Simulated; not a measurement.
# Simulated STM of Ni(110)-(1x3) missing row, part 2 of 3

Wanted: filled- and empty-state images of Ni(110)-(1x3) missing row.

Plane-wave DFT, r2SCAN, built-in PAW (the session's first sound run).

So far, work function, upper face (eV): step 2 (relaxation) 4.51.

### 3. Images and spectra (continued)

Spin density in the ca plane at fractional y = 0.000, with atoms of Ni within 0.2 Å of it.

Ten even steps from '0' (0.0 e/Å³) to '9' (2.7 e/Å³), each cell a mean:
```
00000000000000001420000341000144100000000000
00000000000000000000000000000000000000000000
00000000000000000000000000000000000000000000
00000000000000000000000000000000000000000000
00000000000000000000000000000000000000000000
00000000000000000000000000000000000000000000
00000000000000000100000010000000000000000000
00000000000000014961000384000000000000000000
00000000000000002520000242000000000000000000
00000000000000000000000000000000000000000000
00000000000000000000000000000000000000000000
00000000000000000000000000000000000000000000
00000000000000000000000000000000000000000000
00000000000000000000000000000000000000000000
00000000000000000100000000000011000000000000
00000000000000003951001682000286100000000000
00000000000000002420000341000254000000000000
00000000000000000000000000000000000000000000
00000000000000000000000000000000000000000000
00000000000000000000000000000000000000000000
00000000000000000000000000000000000000000000
00000000000000000000000000000000000000000000
00000000000000000100000000000011000000000000
00000000000000003951001683000396000000000000
```
Columns run along c (16.0 Å, from fractional 0.10 to 0.83 of the cell), rows up along a (10.6 Å). Atoms in or near the plane, at fractional coordinates: Ni at (0.39, 0.00), Ni at (0.39, 0.33), Ni at (0.39, 0.67), Ni at (0.50, 0.00), Ni at (0.50, 0.33), Ni at (0.50, 0.67), Ni at (0.60, 0.00), Ni at (0.60, 0.33).

Band density in the ca plane at fractional y = 0.000, with atoms of Ni within 0.2 Å of it.

Ten steps, logarithmic in the rise over the least value, from '0' (0.00 Å⁻³) to '9' (0.20 Å⁻³), each cell a mean:
```
00000000000000126874113786202687521000000000
00000000000000013321001233101333311000000000
00000000000000001100000000000011110000000000
00000000000000000000110000011000000000000000
00000000000000000000000000000000000000000000
00000000000000001100000111100000000000000000
00000000000000123531002465210000000000000000
00000000000000136874102797310000000000000000
00000000000000135763102686310000000000000000
00000000000000012210001333100000000000000000
00000000000000000000000000000000000000000000
00000000000000000000110000010000000000000000
00000000000000000000110000000001100000000000
00000000000000012110000011000111210000000000
00000000000000124542102454201565421000000000
00000000000000137984114896202799521000000000
00000000000000136873114885102688520000000000
00000000000000122331002322101234310000000000
00000000000000001100000000000011100000000000
00000000000000000000000000000000000000000000
00000000000000000000000000000000000000000000
00000000000000011110000111000112210000000000
00000000000000124552003554102456410000000000
00000000000000147984114896202799521000000000
```
Columns run along c (16.0 Å, from fractional 0.10 to 0.83 of the cell), rows up along a (10.6 Å). Atoms in or near the plane, at fractional coordinates: Ni at (0.39, 0.00), Ni at (0.39, 0.33), Ni at (0.39, 0.67), Ni at (0.50, 0.00), Ni at (0.50, 0.33), Ni at (0.50, 0.67), Ni at (0.60, 0.00), Ni at (0.60, 0.33).

Band density in the ca plane at fractional y = 0.000, with atoms of Ni within 0.2 Å of it.

Ten steps, logarithmic in the rise over the least value, from '0' (0.0 Å⁻³) to '9' (1.8 Å⁻³), each cell a mean:
```
00000000000000137873113675102686421000000000
00000000000000123421001232001222210000000000
00000000000000011100000000000000100000000000
00000000000000000000000000000000000000000000
00000000000000000000000000000000000000000000
00000000000000011210000111000000000000000000
00000000000000124652001354100000000000000000
00000000000000126973102687310000000000000000
00000000000000125863002576210000000000000000
00000000000000013431000232100000000000000000
00000000000000001100000000000000000000000000
00000000000000000000000000000000000000000000
00000000000000000000000000000000000000000000
00000000000000012210000111000111100000000000
00000000000000135652002454101454310000000000
00000000000000137984113896102698521000000000
00000000000000136874113775102577421000000000
00000000000000013431001332000223210000000000
00000000000000001100000000000001100000000000
00000000000000000000000000000000000000000000
00000000000000000000000000000000000000000000
00000000000000011210000110000011100000000000
00000000000000124653002553101345310000000000
00000000000000137984113896102698521000000000
```
Columns run along c (16.0 Å, from fractional 0.10 to 0.83 of the cell), rows up along a (10.6 Å). Atoms in or near the plane, at fractional coordinates: Ni at (0.39, 0.00), Ni at (0.39, 0.33), Ni at (0.39, 0.67), Ni at (0.50, 0.00), Ni at (0.50, 0.33), Ni at (0.50, 0.67), Ni at (0.60, 0.00), Ni at (0.60, 0.33).

By hand: a state at energy E under a flat barrier decays with κ = 0.512 √(barrier in eV) Å⁻¹. For the window at +0.1 V the mean barrier is 4.54 − (+0.05) = 4.49 eV, so κ = 1.09 Å⁻¹ for states at the zone centre; the fit gives 1.21 Å⁻¹. It is larger, as for states with momentum along the surface, which decay faster.

Over the biases and setpoints the corrugation runs from 0.25 to 1.2 Å.

### 4. Another functional: hamiltonian.xc = "rpbe"

This step: plane-wave DFT, RPBE, built-in PAW; Tersoff-Hamann images, but for the change named below.

The geometry is kept and the functional is RPBE; other changes against the main runs: but for the change named below files and cutoff 500 → 420.

input.yaml reads:

```yaml
crystal:
  lattice:
    - [10.56, 0.0, 0.0]
    - [0.0, 2.4890158698, 0.0]
    - [0.0, 0.0, 21.9780317396]
  atoms:
    - { symbol: Ni, position: [1.7e-09, 0.0, 0.3867498282], spin: 0.7 }
    - { symbol: Ni, position: [0.3333333317, 0.0, 0.3867498282], spin: 0.7 }
    - { symbol: Ni, position: [0.6666666667, 0.0, 0.3867498282], spin: 0.7 }
    - { symbol: Ni, position: [0.1666666667, 0.5, 0.4433749141], spin: 0.7 }
    - { symbol: Ni, position: [0.5000000017, 0.5, 0.4433749141], spin: 0.7 }
    - { symbol: Ni, position: [0.8333333317, 0.5, 0.4433749141], spin: 0.7 }
    - { symbol: Ni, position: [0.0001396224, 0.0, 0.4959691873], spin: 0.7 }
    - { symbol: Ni, position: [0.3331937109, 0.0, 0.4959691873], spin: 0.7 }
    - { symbol: Ni, position: [0.6666666667, 0.0, 0.5011333534], spin: 0.7 }
    - { symbol: Ni, position: [0.1666666667, 0.5, 0.5553492168], spin: 0.7 }
    - { symbol: Ni, position: [0.4974625293, 0.5, 0.5540016747], spin: 0.7 }
    - { symbol: Ni, position: [0.835870804, 0.5, 0.5540016747], spin: 0.7 }
    - { symbol: Ni, position: [0.0009545702, 0.0, 0.6045718675], spin: 0.7 }
    - { symbol: Ni, position: [0.3323787631, 0.0, 0.6045718675], spin: 0.7 }
magnetization:
  spin_polarized: true
kpoints:
  mp_grid: { grid: [6, 24, 1] }
hamiltonian:
  xc: rpbe
scf:
  occupations: { method: fermi_dirac, width: 0.05 }
  convergence: { dr2_threshold: 1.0e-09 }
  n_extra_bands: 28
efield:
  axis: 3
  dipole_correction: true
  ramp_position: 0.97
  ramp_width: 0.06
output:
  band_densities: [{ e_range: [-0.5, 0] }, { e_range: [0, 0.5] }]
  write_potential: true
  write_density: true
  volumetric_format: npy
```

The run is started by

```
$ dft run input.yaml --threads 8 --pin off --max-ram 12288MiB --backend cpu --events-out ev --progress --plain --runs-dir out
```

Run time: 6.8 min. Hardware: 8 threads of Arm Neoverse V2, shared host; peak memory 9.9 GiB.

This step gave:

- energy at zero smearing: -81819.3956 eV
- total moment: 10.08 μB
- work function, upper face: 4.488 eV
- work function, lower face: 4.285 eV
- dipole along the normal: -0.02951 e·Å
- decay constant at -0.5 V: 1.149 Å⁻¹
- decay constant at +0.5 V: 1.079 Å⁻¹
- step between the vacuum levels: 0.2031 eV

Tip height over the top atom over a1 and a2. Constant current at the density 1.315e-04 e/Å^3, sample bias -0.5 V.

Ten even steps from '0' (1.83 Å) to '9' (3.25 Å):
```
999888999998642000246899
999888999998642000246899
999888999998642000246899
999888999998642000246899
999888999998642000246899
999888999998642101246899
999888999998642101246899
999888999998642101246899
999888999998642101246899
999888999998642101246899
999888999998642101246899
999888999998642101246899
999888999998642000246899
999888999998642000246899
999888999998642000246899
999888999998642000246899
999888999998642000246899
999888999998642000246899
```
Columns: a1 from 0 to 0.958; rows upwards: a2 from 0 to 0.944.

Tip height over the top atom over a1 and a2. Constant current at the density 1.335e-04 e/Å^3, sample bias -0.5 V, tip polarisation 0.4 along the up spin.

Ten even steps from '_' (1.79 Å) to '@' (3.25 Å):
```
@@@@@@%%%%%%@@@@@@@@@@%%**==::______::==**%%@@@@
@@@@@@%%%%%%@@@@@@@@@@%%**==::______::==**%%@@@@
@@@@@@%%%%%%@@@@@@@@@@%%**==::______::==**%%@@@@
@@@@@@%%%%%%@@@@@@@@@@%%**==::______::==**%%@@@@
@@@@@@%%%%%%@@@@@@@@@@%%**==::______::==**%%@@@@
@@@@@@%%%%%%@@@@@@@@@@%%**==::______::==**%%@@@@
@@@@@@%%%%%%@@@@@@@@@@%%**==::______::==**%%@@@@
@@@@@@%%%%%%@@@@@@@@@@%%**==::______::==**%%@@@@
@@@@@@%%%%%%@@@@@@@@@@%%**==::..__..::==**%%@@@@
@@@@@@%%%%%%@@@@@@@@@@%%**==::______::==**%%@@@@
@@@@@@%%%%%%@@@@@@@@@@%%**==::______::==**%%@@@@
@@@@@@%%%%%%@@@@@@@@@@%%**==::______::==**%%@@@@
@@@@@@%%%%%%@@@@@@@@@@%%**==::______::==**%%@@@@
@@@@@@%%%%%%@@@@@@@@@@%%**==::______::==**%%@@@@
@@@@@@%%%%%%@@@@@@@@@@%%**==::______::==**%%@@@@
@@@@@@%%%%%%@@@@@@@@@@%%**==::______::==**%%@@@@
@@@@@@%%%%%%@@@@@@@@@@%%**==::______::==**%%@@@@
@@@@@@%%%%%%@@@@@@@@@@%%**==::______::==**%%@@@@
```
Columns: a1 from 0 to 0.958; rows upwards: a2 from 0 to 0.944.

Tip height over the top atom over a1 and a2. Constant current at the density 1.614e-04 e/Å^3, sample bias +0.5 V.

Ten even steps from '_' (1.95 Å) to '@' (3.26 Å):
```
@@@@@@%%%%%%@@@@@@@@@@%%**==::______::==**%%@@@@
@@@@@@%%%%%%@@@@@@@@@@%%**==::______::==**%%@@@@
@@@@@@%%%%%%@@@@@@@@@@%%**==::______::==**%%@@@@
@@@@@@%%%%%%@@@@@@@@@@##**==::______::==**##@@@@
@@@@@@%%%%%%@@@@@@@@@@##**==::______::==**##@@@@
@@@@@@%%%%%%@@@@@@@@@@##**==::______::==**##@@@@
@@@@@@%%%%%%@@@@@@@@%%##**==::______::==**##%%@@
@@@@@@%%%%%%@@@@@@@@%%##**==::______::==**##%%@@
@@@@@@%%%%%%@@@@@@@@%%##**==::______::==**##%%@@
@@@@@@%%%%%%@@@@@@@@%%##**==::______::==**##%%@@
@@@@@@%%%%%%@@@@@@@@%%##**==::______::==**##%%@@
@@@@@@%%%%%%@@@@@@@@@@##**==::______::==**##@@@@
@@@@@@%%%%%%@@@@@@@@@@##**==::______::==**##@@@@
@@@@@@%%%%%%@@@@@@@@@@##**==::______::==**##@@@@
@@@@@@%%%%%%@@@@@@@@@@%%**==::______::==**%%@@@@
@@@@@@%%%%%%@@@@@@@@@@%%**==::______::==**%%@@@@
@@@@@@%%%%%%@@@@@@@@@@%%**==::______::==**%%@@@@
@@@@@@%%%%%%@@@@@@@@@@%%**==::______::==**%%@@@@
```
Columns: a1 from 0 to 0.958; rows upwards: a2 from 0 to 0.944.

Tip height over the top atom over a1 and a2. Constant current at the density 1.346e-04 e/Å^3, sample bias +0.5 V, tip polarisation 0.4 along the up spin.

Ten even steps from '_' (2.09 Å) to '@' (3.25 Å):
```
@@@@@@%%%%%%@@@@@@@@@@%%**==::______::==**%%@@@@
@@@@@@%%##%%@@@@@@@@@@%%**==::______::==**%%@@@@
@@@@@@%%##%%@@@@@@@@@@%%**==::______::==**%%@@@@
@@@@@@%%##%%@@@@@@@@@@%%**==::______::==**%%@@@@
@@@@%%%%##%%%%@@@@@@@@%%**==::______::==**%%@@@@
@@@@%%%%##%%%%@@@@@@@@##**==::______::==**##@@@@
@@@@%%%%##%%%%@@@@@@@@##**==::______::==**##@@@@
@@@@%%%%##%%%%@@@@@@@@##**==::______::==**##@@@@
@@@@%%%%##%%%%@@@@@@@@##**==::______::==**##@@@@
@@@@%%%%##%%%%@@@@@@@@##**==::______::==**##@@@@
@@@@%%%%##%%%%@@@@@@@@##**==::______::==**##@@@@
@@@@%%%%##%%%%@@@@@@@@##**==::______::==**##@@@@
@@@@%%%%##%%%%@@@@@@@@%%**==::______::==**%%@@@@
@@@@@@%%##%%@@@@@@@@@@%%**==::______::==**%%@@@@
@@@@@@%%##%%@@@@@@@@@@%%**==::______::==**%%@@@@
@@@@@@%%##%%@@@@@@@@@@%%**==::______::==**%%@@@@
@@@@@@%%%%%%@@@@@@@@@@%%**==::______::==**%%@@@@
@@@@@@%%%%%%@@@@@@@@@@%%**==::______::==**%%@@@@
```
Columns: a1 from 0 to 0.958; rows upwards: a2 from 0 to 0.944.

Site moment by atom:

| atom | site moment (μB) |
| --- | --- |
| Ni1 | 0.789 |
| Ni2 | 0.789 |
| Ni3 | 0.824 |
| Ni4 | 0.712 |
| Ni5 | 0.711 |
| Ni6 | 0.711 |
| Ni7 | 0.769 |
| Ni8 | 0.769 |
| Ni9 | 0.711 |
| Ni10 | 0.706 |
| Ni11 | 0.762 |
| Ni12 | 0.762 |
| Ni13 | 0.791 |
| Ni14 | 0.791 |

The work function comes to 4.49 eV, -0.06 eV from the first level.

### 5. Another functional: hamiltonian.xc = "pbe"

This step: plane-wave DFT, PBE, built-in PAW; Tersoff-Hamann images, but for the change named below.

The geometry is kept and the functional is PBE; other changes against the main runs: but for the change named below files and cutoff 500 → 420.

input.yaml, as its differences from that of step 4:

```diff
@@ -25,3 +25,3 @@
 hamiltonian:
-  xc: rpbe
+  xc: pbe
 scf:
```

The job ended after 6.4 min (8 threads; peak memory 9.9 GiB; 50 min of CPU time).

This step gave:

| Property | Result |
| --- | --- |
| energy at zero smearing | -81748.3616 eV |
| total moment | 10.01 μB |
| work function, upper face | 4.662 eV |
| work function, lower face | 4.470 eV |
| dipole along the normal | -0.02789 e·Å |
| decay constant at -0.5 V | 1.174 Å⁻¹ |
| decay constant at +0.5 V | 1.111 Å⁻¹ |
| step between the vacuum levels | 0.1920 eV |

Tip height over the top atom over a1 and a2. Constant current at the density 1.208e-04 e/Å^3, sample bias -0.5 V.

Values in Å, 12 rows by 16 columns, each cell a mean:
```
3.24 3.19 3.08 3.08 3.19 3.24 3.19 3.04 2.70 2.33 1.91 1.91 2.33 2.70 3.04 3.19
3.24 3.18 3.07 3.07 3.18 3.24 3.19 3.04 2.70 2.33 1.91 1.91 2.33 2.70 3.04 3.19
3.23 3.18 3.06 3.06 3.18 3.23 3.18 3.03 2.70 2.32 1.92 1.92 2.32 2.70 3.03 3.18
3.23 3.17 3.06 3.06 3.17 3.23 3.18 3.03 2.69 2.32 1.93 1.93 2.32 2.69 3.03 3.18
3.22 3.16 3.05 3.05 3.16 3.22 3.17 3.02 2.69 2.32 1.93 1.93 2.32 2.69 3.02 3.17
3.22 3.16 3.05 3.05 3.16 3.22 3.17 3.02 2.68 2.32 1.93 1.93 2.32 2.68 3.02 3.17
3.22 3.16 3.05 3.05 3.16 3.22 3.17 3.02 2.68 2.32 1.93 1.93 2.32 2.68 3.02 3.17
3.22 3.17 3.05 3.05 3.17 3.22 3.18 3.03 2.69 2.32 1.93 1.93 2.32 2.69 3.03 3.18
3.23 3.17 3.06 3.06 3.17 3.23 3.18 3.03 2.69 2.32 1.92 1.92 2.32 2.69 3.03 3.18
3.24 3.18 3.07 3.07 3.18 3.24 3.19 3.04 2.70 2.33 1.92 1.92 2.33 2.70 3.04 3.19
3.24 3.19 3.08 3.08 3.18 3.24 3.19 3.04 2.70 2.33 1.91 1.91 2.33 2.70 3.04 3.19
3.24 3.19 3.08 3.08 3.19 3.24 3.19 3.04 2.71 2.33 1.91 1.91 2.33 2.71 3.04 3.19
```
Columns: a1 from 0 to 0.958; rows upwards: a2 from 0 to 0.944.

Tip height over the top atom over a1 and a2. Constant current at the density 1.236e-04 e/Å^3, sample bias -0.5 V, tip polarisation 0.4 along the up spin.

Values in Å, 12 rows by 16 columns, each cell a mean:
```
3.24 3.19 3.08 3.08 3.19 3.24 3.19 3.04 2.69 2.30 1.87 1.87 2.30 2.69 3.04 3.19
3.24 3.19 3.08 3.08 3.19 3.24 3.19 3.03 2.69 2.30 1.88 1.88 2.30 2.69 3.03 3.19
3.24 3.18 3.07 3.07 3.18 3.24 3.18 3.03 2.68 2.30 1.88 1.88 2.30 2.68 3.03 3.18
3.23 3.18 3.07 3.07 3.18 3.23 3.18 3.02 2.68 2.30 1.89 1.89 2.30 2.68 3.02 3.18
3.23 3.17 3.06 3.06 3.17 3.23 3.17 3.02 2.67 2.29 1.89 1.89 2.29 2.67 3.02 3.17
3.22 3.17 3.06 3.06 3.17 3.22 3.17 3.02 2.67 2.29 1.89 1.89 2.29 2.67 3.02 3.17
3.23 3.17 3.06 3.06 3.17 3.23 3.17 3.02 2.67 2.29 1.89 1.89 2.29 2.67 3.02 3.17
3.23 3.17 3.07 3.07 3.17 3.23 3.18 3.02 2.67 2.30 1.89 1.89 2.30 2.67 3.02 3.18
3.23 3.18 3.07 3.07 3.18 3.23 3.18 3.03 2.68 2.30 1.88 1.88 2.30 2.68 3.03 3.18
3.24 3.19 3.08 3.08 3.19 3.24 3.19 3.03 2.68 2.30 1.88 1.88 2.30 2.68 3.03 3.19
3.24 3.19 3.08 3.08 3.19 3.24 3.19 3.04 2.69 2.30 1.87 1.87 2.30 2.69 3.04 3.19
3.24 3.19 3.09 3.09 3.19 3.24 3.19 3.04 2.69 2.30 1.87 1.87 2.30 2.69 3.04 3.19
```
Columns: a1 from 0 to 0.958; rows upwards: a2 from 0 to 0.944.

Tip height over the top atom over a1 and a2. Constant current at the density 1.485e-04 e/Å^3, sample bias +0.5 V.

Ten even steps from '0' (1.95 Å) to '9' (3.26 Å):
```
999888999998642000246899
999888999998642000246899
999888999997642000246799
999888999997642000246799
999888999997642000246799
999888999987642000246789
999888999987642000246789
999888999987642000246789
999888999987642000246789
999888999987642000246789
999888999987642000246789
999888999987642000246789
999888999997642000246799
999888999997642000246799
999888999997642000246799
999888999998642000246899
999888999998642000246899
999888999998642000246899
```
Columns: a1 from 0 to 0.958; rows upwards: a2 from 0 to 0.944.

Tip height over the top atom over a1 and a2. Constant current at the density 1.268e-04 e/Å^3, sample bias +0.5 V, tip polarisation 0.4 along the up spin.

Ten even steps from '_' (2.07 Å) to '@' (3.24 Å):
```
@@@@@@%%%%%%@@@@@@@@@@%%**==::______::==**%%@@@@
@@@@@@%%%%%%@@@@@@@@@@%%**==::______::==**%%@@@@
@@@@@@%%%%%%@@@@@@@@@@##**==::______::==**##@@@@
@@@@@@%%%%%%@@@@@@@@@@##**==::______::==**##@@@@
@@@@@@%%%%%%@@@@@@@@@@##**==::______::==**##@@@@
@@@@@@%%%%%%@@@@@@@@@@##**==::______::==**##@@@@
@@@@%%%%##%%%%@@@@@@%%##**==::______::==**##%%@@
@@@@%%%%##%%%%@@@@@@%%##**==::______::==**##%%@@
@@@@%%%%##%%%%@@@@@@%%##**==::______::==**##%%@@
@@@@%%%%##%%%%@@@@@@%%##**==::______::==**##%%@@
@@@@%%%%##%%%%@@@@@@%%##**==::______::==**##%%@@
@@@@@@%%%%%%@@@@@@@@@@##**==::______::==**##@@@@
@@@@@@%%%%%%@@@@@@@@@@##**==::______::==**##@@@@
@@@@@@%%%%%%@@@@@@@@@@##**==::______::==**##@@@@
@@@@@@%%%%%%@@@@@@@@@@##**==::______::==**##@@@@
@@@@@@%%%%%%@@@@@@@@@@%%**==::______::==**%%@@@@
@@@@@@%%%%%%@@@@@@@@@@%%**==::______::==**%%@@@@
@@@@@@%%%%%%@@@@@@@@@@%%**==::______::==**%%@@@@
```
Columns: a1 from 0 to 0.958; rows upwards: a2 from 0 to 0.944.

The work function comes to 4.66 eV, +0.12 eV from the first level.

(Continued in part 3 of 3.)

[Logs are printed without paths, hosts, clocks, repeated set-up lines and the standing remarks that a program may print on its own settings, such as how far it seeks lower states.]

[Hosts, paths, dates, database ids (printed as entryN), source tags and the programs' standing remarks are cut or masked in the printed files.]
